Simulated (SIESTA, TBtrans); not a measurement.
# Green-function transport: 5 atomic layers of Ge(001), Ge-terminated, between Pd(100) leads (relaxed at zero bias, lead layers held), part 2 of 3

Which level of theory is enough for the transmission of 5 atomic layers of Ge(001), Ge-terminated, between Pd(100) leads (relaxed at zero bias, lead layers held)? The current runs along the third cell vector; the first and last atoms are layers of the leads.

SIESTA 5.4.2 and TBtrans 5.4.2; PBE, numerical atomic orbitals (DZP), PseudoDojo norm-conserving files converted to PSML; other levels are named step by step (the session's first sound run).

So far. Step 2 (Relaxation with the leads held): The path lists 8 of the run's 9 geometries; the energy of the last one is missing from the table. From the first geometry to the last the energy changes by -0.593 eV. Step 3 (One principal layer of the lead): SIESTA lists orbital radii in bohr. The longest on the lead's atoms, 7.50 bohr, is 3.97 Å, so two such orbitals overlap up to 7.94 Å; the nearest atoms of layers two apart are 10.05 Å apart.

In doubt: a PseudoDojo file used here is known to give poor structures and forces, which bears on pressures, cells, forces and phonons.

## Step 4: The junction at zero bias, case PBE, DZP, periodic

This step: PBE, numerical atomic orbitals (DZP), PseudoDojo norm-conserving files converted to PSML; periodic run of the junction (SIESTA 5.4.2).

System of this step: 5 atomic layers of Ge(001), Ge-terminated, between Pd(100) leads as built, then relaxed. The cell holds 31 atoms: 26 Pd and 5 Ge. Its edges and angles: a = 3.940 Å, b = 3.940 Å, c = 33.174 Å, α = 90.0°, β = 90.0°, γ = 90.0°. Regions: left electrode layer, 8 atoms (8 Pd); scattering region, 15 atoms (10 Pd and 5 Ge); right electrode layer, 8 atoms (8 Pd). The structure's axis is c.

The junction runs as a periodic cell, and its Hamiltonian is saved for the transmission.

File DEV.fdf:

```
SystemLabel DEV
NumberOfAtoms 31
NumberOfSpecies 2
%block ChemicalSpeciesLabel
  1 46 Pd
  2 32 Ge
%endblock ChemicalSpeciesLabel
LatticeConstant 1.0 Ang
%block LatticeVectors
  3.940000 0.000000 0.000000
  0.000000 3.940000 0.000000
  0.000000 0.000000 33.173640
%endblock LatticeVectors
AtomicCoordinatesFormat Ang
%block AtomicCoordinatesAndAtomicSpecies
  0.000000 0.000000 0.985000 1
  1.970000 1.970000 0.985000 1
  1.970000 0.000000 2.955000 1
  0.000000 1.970000 2.955000 1
  0.000000 0.000000 4.925000 1
  1.970000 1.970000 4.925000 1
  1.970000 0.000000 6.895000 1
  0.000000 1.970000 6.895000 1
  -0.000000 0.000000 8.859015 1
  1.970000 1.970000 8.841709 1
  1.970000 0.000000 10.812870 1
  -0.000000 1.970000 10.875653 1
  -0.000000 -0.000000 12.410207 2
  1.970000 0.000000 14.096325 2
  1.970000 1.970000 15.600906 2
  0.000000 1.970000 17.106188 2
  -0.000000 0.000000 18.793237 2
  1.970000 0.000000 20.329048 1
  0.000000 1.970000 20.389132 1
  0.000000 -0.000000 22.340943 1
  1.970000 1.970000 22.358502 1
  1.970000 0.000000 24.321163 1
  0.000000 1.970000 24.307905 1
  0.000000 0.000000 26.278640 1
  1.970000 1.970000 26.278640 1
  1.970000 0.000000 28.248640 1
  0.000000 1.970000 28.248640 1
  0.000000 0.000000 30.218640 1
  1.970000 1.970000 30.218640 1
  1.970000 0.000000 32.188640 1
  0.000000 1.970000 32.188640 1
%endblock AtomicCoordinatesAndAtomicSpecies
XC.Functional GGA
XC.Authors PBE
PAO.BasisSize DZP
PAO.EnergyShift 0.01 Ry
PAO.SplitNorm 0.15
Mesh.Cutoff 300 Ry
ElectronicTemperature 300 K
Spin non-polarized
MaxSCFIterations 200
SCF.MustConverge true
SCF.DM.Tolerance 0.0001
SCF.H.Tolerance 0.001 eV
SCF.Mixer.Method Pulay
SCF.Mixer.Weight 0.05
SCF.Mixer.History 10
WriteMullikenPop 1
%block kgrid.MonkhorstPack
  8 0 0 0.0
  0 8 0 0.0
  0 0 2 0.0
%endblock kgrid.MonkhorstPack
%block TS.Elecs
  Left
  Right
%endblock TS.Elecs
%block TS.Elec.Left
  HS ELEC.TSHS
  DM-init bulk
  chemical-potential Left
  semi-inf-direction -A3
  electrode-position 1
  bulk true
  Eta 0.0001 eV
  Out-of-core true
  tbt.Out-of-core false
%endblock TS.Elec.Left
%block TS.Elec.Right
  HS ELEC.TSHS
  DM-init bulk
  chemical-potential Right
  semi-inf-direction +A3
  electrode-position end -1
  bulk true
  Eta 0.0001 eV
  Out-of-core true
  tbt.Out-of-core false
%endblock TS.Elec.Right
%block TS.ChemPots
  Left
  Right
%endblock TS.ChemPots
%block TS.ChemPot.Left
  mu V/2
  contour.eq
    begin
      C-Left
      T-Left
    end
%endblock TS.ChemPot.Left
%block TS.Contour.C-Left
  part circle
  from -110.0 eV + V/2 to -10 kT + V/2
  points 40
  method g-legendre
%endblock TS.Contour.C-Left
%block TS.Contour.T-Left
  part tail
  from prev to inf
  points 10
  method g-fermi
%endblock TS.Contour.T-Left
%block TS.ChemPot.Right
  mu -V/2
  contour.eq
    begin
      C-Right
      T-Right
    end
%endblock TS.ChemPot.Right
%block TS.Contour.C-Right
  part circle
  from -110.0 eV - V/2 to -10 kT - V/2
  points 40
  method g-legendre
%endblock TS.Contour.C-Right
%block TS.Contour.T-Right
  part tail
  from prev to inf
  points 10
  method g-fermi
%endblock TS.Contour.T-Right
TS.Elecs.Neglect.Principal true
TS.Contours.Eq.Pole 2.5 eV
%block TS.Contours.nEq
  neq
%endblock TS.Contours.nEq
%block TS.Contour.nEq.neq
  part line
  from -|V|/2 - 5 kT to |V|/2 + 5 kT
  delta 0.02 eV
  method mid-rule
%endblock TS.Contour.nEq.neq
Diag.ParallelOverK true
SaveElectrostaticPotential true
DM.UseSaveDM true
SolutionMethod diagon
TS.HS.Save true
```

Command:

```bash
OMP_NUM_THREADS=1 mpirun -n 4 siesta DEV.fdf > periodic.scf0.out
```

Log:

```text
[set-up: chosen lines alone; mixer, timer, moment and ruler lines and repeats of a warning are left out throughout]
                           *  WELCOME TO SIESTA  *
reinit: Reading from file DEV.fdf
reinit: System Label: DEV
Semicore shell(s) with  8 electrons included in the valence for Pd
Semicore shell(s) with 10 electrons included in the valence for Ge
# WARNING: This information might be incomplete!
siesta: System type = bulk
initatomlists: Number of atoms, orbitals, and projectors:     31   584   558
redata: Spin configuration                          = none
redata: Mesh Cutoff                                 =   300.0000 Ry
redata: Max. number of SCF Iter                     =      200
Total number of electrons:   538.000000
siesta: k-grid: Number of k-points = 77
Attempting to read DM from file... Failed...
InitMesh: MESH = 48 x 48 x 360 = 829440
InitMesh: Mesh cutoff (required, used) =   300.000   325.477 Ry
[...]
iscf     Eharris(eV)        E_KS(eV)     FreeEng(eV)     dDmax    Ef(eV) dHmax(eV)
   scf:    1  -107654.251776  -107906.910324  -107907.030614  0.963056 -4.793361 60.844670
   scf:    2   -94563.243075  -103788.647684  -103788.713650  0.524606 -3.676755449.384868
   scf:    3  -105860.569403  -107746.287949  -107746.383125  0.436728 -4.510326 92.970732
   scf:    4  -107931.382865  -107971.797820  -107971.916206  0.190794 -4.710819 13.941423
   scf:    5  -107962.530072  -107972.657385  -107972.775916  0.023164 -4.714562 12.682286
   scf:    6  -107958.961501  -107972.260278  -107972.383375  0.053678 -4.793036 13.878527
   scf:    7  -107979.314829  -107976.842822  -107976.964252  0.014671 -4.792596  7.003426
   scf:    8  -107940.857615  -107967.832850  -107967.953276  0.063643 -4.926470 22.707108
   scf:    9  -107973.167269  -107971.021104  -107971.142196  0.026372 -5.002078 19.779965
   scf:   10  -107944.167567  -107972.825749  -107972.951567  0.069712 -5.123421 16.110140
   scf:   11  -107981.972314  -107979.140557  -107979.264187  0.018605 -5.154748  5.182160
   scf:   12  -107979.609350  -107979.731875  -107979.854634  0.007116 -5.155753  0.502610
   scf:   13  -107979.725044  -107979.736212  -107979.859501  0.007454 -5.156725  0.691028
   scf:   14  -107979.731807  -107979.748289  -107979.872262  0.010443 -5.158664  0.718120
   scf:   15  -107979.762462  -107979.758969  -107979.883539  0.010532 -5.159475  0.234918
   scf:   16  -107979.755174  -107979.758166  -107979.883276  0.007085 -5.160818  0.243699
   scf:   17  -107979.759410  -107979.759577  -107979.884816  0.000947 -5.161118  0.072751
   scf:   18  -107979.759634  -107979.759620  -107979.884940  0.000847 -5.160674  0.055799
   scf:   19  -107979.759668  -107979.759661  -107979.885063  0.000969 -5.161107  0.043672
   scf:   20  -107979.759674  -107979.759672  -107979.885109  0.000250 -5.160987  0.025051
   scf:   21  -107979.759607  -107979.759655  -107979.885135  0.000238 -5.161345  0.025695
   scf:   22  -107979.759581  -107979.759631  -107979.885159  0.000396 -5.161732  0.019638
   scf:   23  -107979.759671  -107979.759656  -107979.885168  0.000183 -5.161611  0.010414
   scf:   24  -107979.759570  -107979.759615  -107979.885186  0.000303 -5.161824  0.006603
   scf:   25  -107979.759581  -107979.759598  -107979.885190  0.000126 -5.161752  0.005215
   scf:   26  -107979.759580  -107979.759590  -107979.885193  0.000185 -5.161611  0.004137
   scf:   27  -107979.759579  -107979.759584  -107979.885194  0.000058 -5.161593  0.003558
   scf:   28  -107979.759572  -107979.759578  -107979.885194  0.000061 -5.161630  0.003709
   scf:   29  -107979.759556  -107979.759567  -107979.885195  0.000045 -5.161676  0.001137
   scf:   30  -107979.759555  -107979.759561  -107979.885195  0.000035 -5.161697  0.000822
SCF Convergence by DM+H criterion
max |DM_out - DM_in|         :     0.0000347515
max |H_out - H_in|      (eV) :     0.0008223388
SCF cycle converged after 30 iterations
[...]
siesta: E_KS(eV) =          -107979.7596
[...]
Max    0.206888    constrained
[...]
siesta: Final energy (eV):
siesta:  Band Struct. =  -16891.701405
siesta:       Kinetic =   41238.732033
siesta:       Hartree =   69209.832960
siesta:         Edftu =       0.000000
siesta:       Eso     =       0.000000
siesta:    Ext. field =       0.000000
siesta:         Exch. =  -16924.312797
siesta:         Corr. =   -1004.810705
siesta:     Bulk bias =       0.000000
siesta:   Exch.-corr. =  -17929.123502
siesta:  Ion-electron = -182199.169164
siesta:       Ion-ion =  -18300.031887
siesta:       Ekinion =       0.000000
siesta: D3 dispersion =       0.000000
siesta:         Total = -107979.759561
siesta:         Fermi =      -5.161697
siesta: Atomic forces (eV/Ang):
siesta:      1    0.000000   -0.000000    0.012619
siesta:      2    0.000000   -0.000000    0.031257
siesta:      3    0.000000    0.000000    0.002929
siesta:      4   -0.000000   -0.000000    0.003001
siesta:      5    0.000000   -0.000000   -0.030562
siesta:      6   -0.000000   -0.000000    0.002818
siesta:      7    0.000000    0.000000   -0.116140
siesta:      8    0.000000    0.000000   -0.193269
siesta:      9   -0.000000   -0.000000    0.053480
siesta:     10   -0.000000    0.000000    0.054075
siesta:     11    0.000000    0.000000   -0.050606
siesta:     12   -0.000000    0.000000   -0.037980
siesta:     13    0.000000    0.000000    0.196295
siesta:     14    0.000000    0.000000   -0.206888
siesta:     15   -0.000000   -0.000000    0.002984
siesta:     16   -0.000000   -0.000000    0.203170
siesta:     17    0.000000   -0.000000   -0.193712
siesta:     18    0.000000    0.000000    0.014104
siesta:     19   -0.000000   -0.000000    0.032707
siesta:     20   -0.000000    0.000000    0.012118
siesta:     21    0.000000   -0.000000    0.013145
siesta:     22    0.000000   -0.000000    0.060929
siesta:     23    0.000000   -0.000000    0.108953
siesta:     24    0.000000   -0.000000    0.053695
siesta:     25   -0.000000    0.000000    0.019896
siesta:     26   -0.000000    0.000000   -0.005232
siesta:     27    0.000000    0.000000   -0.002603
siesta:     28    0.000000    0.000000   -0.004139
siesta:     29   -0.000000    0.000000   -0.023064
siesta:     30   -0.000000   -0.000000   -0.013389
siesta:     31    0.000000   -0.000000    0.001262
siesta: ----------------------------------------
siesta:    Tot    0.000000    0.000000    0.001851
[...]
WARNING: BASIS_ENTHALPY and BASIS_HARRIS_ENTHALPY files are deprecated. They will be removed in future releases.
[...]
Mulliken Atomic Populations:
Atom #   charge [q] valence [e]  Species
     1    -0.000009   18.000009  Pd
     2    -0.001186   18.001186  Pd
     3     0.000253   17.999747  Pd
     4     0.001104   17.998896  Pd
     5    -0.000535   18.000535  Pd
     6     0.000675   17.999325  Pd
     7     0.007054   17.992946  Pd
     8     0.008071   17.991929  Pd
     9    -0.114584   18.114584  Pd
    10    -0.022070   18.022070  Pd
    11     0.110165   17.889835  Pd
    12     0.021594   17.978406  Pd
    13    -0.097771   14.097771  Ge
    14     0.087521   13.912479  Ge
    15    -0.001052   14.001052  Ge
    16     0.086965   13.913035  Ge
    17    -0.096874   14.096874  Ge
    18     0.023224   17.976776  Pd
    19     0.108889   17.891111  Pd
    20    -0.114413   18.114413  Pd
    21    -0.021917   18.021917  Pd
    22     0.007217   17.992783  Pd
    23     0.007108   17.992892  Pd
    24    -0.001205   18.001205  Pd
    25     0.000022   17.999978  Pd
    26     0.001689   17.998311  Pd
    27     0.001738   17.998262  Pd
    28    -0.000593   18.000593  Pd
    29    -0.001764   18.001764  Pd
    30     0.000304   17.999696  Pd
    31     0.000377   17.999623  Pd
--------------------
 Total     0.000000
[...]
Job completed
Job completed
```

Wall time 7.4 min (4 MPI ranks of Arm Neoverse V2, shared host); peak memory 1.5 GiB.

Numbers from this step:

| Property | Result |
| --- | --- |
| free energy | -107979.8852 eV |
| Fermi energy | -5.162 eV |
| orbitals | 584 |
| lead step | -0.001291 eV |

This run is periodic; the leads' self-energies come in only at the next step. Counted from each run's Fermi level, the end layer's on-site energies lie 0.0013 eV from those of the bulk electrode, a small step on average.

## Step 5: T(E) at 0 V, case PBE, DZP, periodic

This step: PBE, numerical atomic orbitals (DZP), PseudoDojo norm-conserving files converted to PSML; Hamiltonian of the periodic cell between leads' self-energies (TBtrans 5.4.2).

With the Hamiltonian fixed, the transmission follows on an energy grid along the real axis; no further self-consistency is needed.

File TBT.fdf:

```
TS.Voltage 0 eV
TBT.HS DEV.TSHS
%block TBT.k
  14 0 0 0.0
  0 14 0 0.0
  0 0 1 0.0
%endblock TBT.k
%block TBT.Contour.line
  from -1.02 eV to 1.02 eV
  delta 0.04 eV
  method mid-rule
%endblock TBT.Contour.line
TBT.T.Bulk true
TBT.DOS.Gf true
TBT.T.Eig 0
TBT.Elecs.Eta 0.0001 eV
%include DEV.fdf
```

Command:

```bash
OMP_NUM_THREADS=1 mpirun -n 4 tbtrans TBT.fdf > periodic.tbt0.out
```

Log:

```text
[set-up: chosen lines alone; mixer, timer, moment and ruler lines and repeats of a warning are left out throughout]
                           *  WELCOME TO TBtrans  *
reinit: Reading from file TBT.fdf
reinit: System Label: DEV
tbt: Number of transport k-points = 100
tbt: Electronic temperature (reference)             =  300.0000 K
tbt: No applied bias
tbt:           >> Electrodes <<
tbt: >> Left
tbt:   Chemical shift                               =    0.000000 eV
tbt:   Electronic temperature                       =  300.000000 K
tbt:   Electrode self-energy imaginary Eta          =  0.1000E-03 eV
tbt: >> Right
tbt:   Chemical shift                               =    0.000000 eV
tbt:   Electronic temperature                       =  300.000000 K
tbt:   Electrode self-energy imaginary Eta          =  0.1000E-03 eV
ts:              >> TBtrans contour <<
 Left principal cell is perfect!
 Right principal cell is perfect!
Region (15): [A]-device
  [ 9 -- 23 ]
  [ 1 -- 8 ]
  [ 9 -- 14 ]
  [ 24 -- 31 ]
  [ 17 -- 23 ]
Region (3): [TRI] device region
tbt: [memory] sum of electrode and sparse: 14.450 MB
tbt: Estimated file size of DEV.TBT.nc: 11.430 MB
[...]
Currents (ensure entire Fermi function window):
Left -> Right, V [V] / I [A]:  0.00000     V /  0.00000     A
Left -> Right, V [V] / P [W]:  0.00000     V /  0.00000     W
```

Elapsed: 6.8 min, on 4 MPI ranks; peak memory 0.24 GiB.

Numbers from this step:

```yaml
transmission_at_the_fermi_level: 0.4580
open_channels_of_the_lead: 3.163
conductance: 0.4619 G₀
conductance_per_area: 2.31e14 S/m²
```

One spin. The transmission by energy, zero at the Fermi level:

| energy (eV) | transmission |
| --- | --- |
| -1.000 | 0.703 |
| -0.960 | 0.719 |
| -0.880 | 0.746 |
| -0.840 | 0.801 |
| -0.800 | 0.702 |
| -0.720 | 0.670 |
| -0.680 | 0.697 |
| -0.640 | 0.630 |
| -0.560 | 0.680 |
| -0.520 | 0.644 |
| -0.440 | 0.630 |
| -0.400 | 0.627 |
| -0.360 | 0.635 |
| -0.280 | 0.621 |
| -0.240 | 0.575 |
| -0.200 | 0.567 |
| -0.120 | 0.504 |
| -0.080 | 0.475 |
| -0.040 | 0.495 |
| 0.000 | 0.458 |
| 0.040 | 0.431 |
| 0.080 | 0.452 |
| 0.120 | 0.451 |
| 0.200 | 0.348 |
| 0.240 | 0.336 |
| 0.280 | 0.358 |
| 0.360 | 0.402 |
| 0.400 | 0.401 |
| 0.440 | 0.385 |
| 0.520 | 0.387 |
| 0.560 | 0.399 |
| 0.640 | 0.439 |
| 0.680 | 0.422 |
| 0.720 | 0.414 |
| 0.800 | 0.440 |
| 0.840 | 0.442 |
| 0.880 | 0.458 |
| 0.960 | 0.488 |
| 1.000 | 0.495 |

At the mean Fermi level; k in fractions of b1, b2. Transmission by k, the first 40 of 100 rows:

| k1 | k2 | weight | t |
| --- | --- | --- | --- |
| -0.4286 | 0 | 0.0102 | 1.238 |
| -0.3571 | 0 | 0.0102 | 1.263 |
| -0.2857 | 0 | 0.0102 | 0.4528 |
| -0.2143 | 0 | 0.0102 | 0.06509 |
| -0.1429 | 0 | 0.0102 | 0.5782 |
| -0.07143 | 0 | 0.0102 | 0.8369 |
| 0 | 0 | 0.005102 | 0.8337 |
| 0.5 | 0 | 0.005102 | 1.22 |
| -0.4286 | 0.07143 | 0.0102 | 1.305 |
| -0.3571 | 0.07143 | 0.0102 | 0.531 |
| -0.2857 | 0.07143 | 0.0102 | 0.6458 |
| -0.2143 | 0.07143 | 0.0102 | 0.4776 |
| -0.1429 | 0.07143 | 0.0102 | 0.1029 |
| -0.07143 | 0.07143 | 0.0102 | 0.9221 |
| 0 | 0.07143 | 0.0102 | 0.8298 |
| 0.07143 | 0.07143 | 0.0102 | 0.9221 |
| 0.1429 | 0.07143 | 0.0102 | 0.1029 |
| 0.2143 | 0.07143 | 0.0102 | 0.4776 |
| 0.2857 | 0.07143 | 0.0102 | 0.6458 |
| 0.3571 | 0.07143 | 0.0102 | 0.531 |
| 0.4286 | 0.07143 | 0.0102 | 1.305 |
| 0.5 | 0.07143 | 0.0102 | 1.36 |
| -0.4286 | 0.1429 | 0.0102 | 0.4151 |
| -0.3571 | 0.1429 | 0.0102 | 0.3618 |
| -0.2857 | 0.1429 | 0.0102 | 0.6375 |
| -0.2143 | 0.1429 | 0.0102 | 0.9533 |
| -0.1429 | 0.1429 | 0.0102 | 0.8147 |
| -0.07143 | 0.1429 | 0.0102 | 0.1701 |
| 0 | 0.1429 | 0.0102 | 0.5812 |
| 0.07143 | 0.1429 | 0.0102 | 0.1701 |
| 0.1429 | 0.1429 | 0.0102 | 0.8147 |
| 0.2143 | 0.1429 | 0.0102 | 0.9533 |
| 0.2857 | 0.1429 | 0.0102 | 0.6375 |
| 0.3571 | 0.1429 | 0.0102 | 0.3618 |
| 0.4286 | 0.1429 | 0.0102 | 0.4151 |
| 0.5 | 0.1429 | 0.0102 | 0.5651 |
| -0.4286 | 0.2143 | 0.0102 | 0.188 |
| -0.3571 | 0.2143 | 0.0102 | 0.08966 |
| -0.2857 | 0.2143 | 0.0102 | 0.3923 |
| -0.2143 | 0.2143 | 0.0102 | 0.9573 |

Mulliken DOS an atom, one spin over height of the atomic layer and energy from the Fermi level.

Ten even steps from '0' (0.09 states/eV) to '9' (1.94 states/eV), each cell a mean:
```
0000000000
0000000000
0000000000
0000000000
0000000000
0000000000
0000000000
0000000000
0000000000
1000000012
3000000035
5100000247
6200000269
7200000267
6200000256
6200000365
5200000254
5200000254
5200000253
5300000354
5300000353
5300000344
```
Columns: height of the atomic layer (Å) from 8.85 to 24.3 (not evenly spaced); rows upwards: energy from the Fermi level (eV) from -1 to 1.

One spin. Open channels of the lead against energy, zero at the Fermi level:

energy (eV), open channels of the lead and a bar from the least value:
```
   -1.000       4.45 ###########################
   -0.960       4.53 ############################
   -0.880       4.36 ##########################
   -0.840       4.28 ##########################
   -0.800       4.30 ##########################
   -0.720       4.36 ##########################
   -0.680       4.30 ##########################
   -0.640       4.51 ############################
   -0.560       4.42 ###########################
   -0.520       4.45 ###########################
   -0.440       4.55 ############################
   -0.400       4.77 ##############################
   -0.360       4.65 #############################
   -0.280       4.79 ##############################
   -0.240       4.61 ############################
   -0.200       4.65 #############################
   -0.120       4.61 ############################
   -0.080       4.26 ##########################
   -0.040       3.65 #####################
    0.000       3.16 ################
    0.040       2.69 #############
    0.080       2.27 #########
    0.120       1.98 #######
    0.200       1.68 ####
    0.240       1.47 ##
    0.280       1.19 
    0.360       1.19 
    0.400       1.23 
    0.440       1.31 #
    0.520       1.31 #
    0.560       1.29 #
    0.640       1.33 #
    0.680       1.33 #
    0.720       1.33 #
    0.800       1.33 #
    0.840       1.41 ##
    0.880       1.45 ##
    0.960       1.45 ##
    1.000       1.45 ##
```

One spin; device region. Density of states, device against energy, zero at the Fermi level; read off at these points:

```
energy (eV)  density of states, device (states/eV)
     -1.000                                   9.68
     -0.920                                   9.94
     -0.880                                   9.08
     -0.800                                   9.78
     -0.720                                   9.29
     -0.640                                   9.37
     -0.600                                   9.35
     -0.520                                   9.16
     -0.440                                   11.3
     -0.360                                   9.76
     -0.320                                   10.4
     -0.240                                   11.8
     -0.160                                   13.8
     -0.120                                   11.1
     -0.040                                   8.89
      0.000                                   7.67
      0.040                                   7.21
      0.120                                   4.71
      0.160                                   4.22
      0.240                                   2.92
      0.320                                   2.06
      0.360                                   2.03
      0.440                                   2.59
      0.520                                   2.25
      0.600                                   1.97
      0.640                                   2.48
      0.720                                   2.14
      0.800                                   1.81
      0.880                                   2.00
      0.920                                   2.23
      1.000                                   2.02
```

The conductance is 0.462 G0. By hand: With G0 = 2e²/h = 77.48 µS, G = 0.462 × 77.48 µS = 35.8 µS, a resistance of 27.9 kΩ a cell. Per area that is a resistance of 0.00434 Ω µm², or 3.71 fΩ m² once the contact resistance of the lead's 3.189 channels (thermal mean) is taken off.

(Part 2 of 3 ends here.)

[Logs are printed without paths, hosts, clocks, repeated set-up lines and the standing remarks that a program may print on its own settings, such as how far it seeks lower states.]

[Hosts, paths, dates, database ids (printed as entryN), source tags and the programs' standing remarks are cut or masked in the printed files.]

[The hand estimate by Mott's formula is printed only where it lies within 25 % of the full integral.]
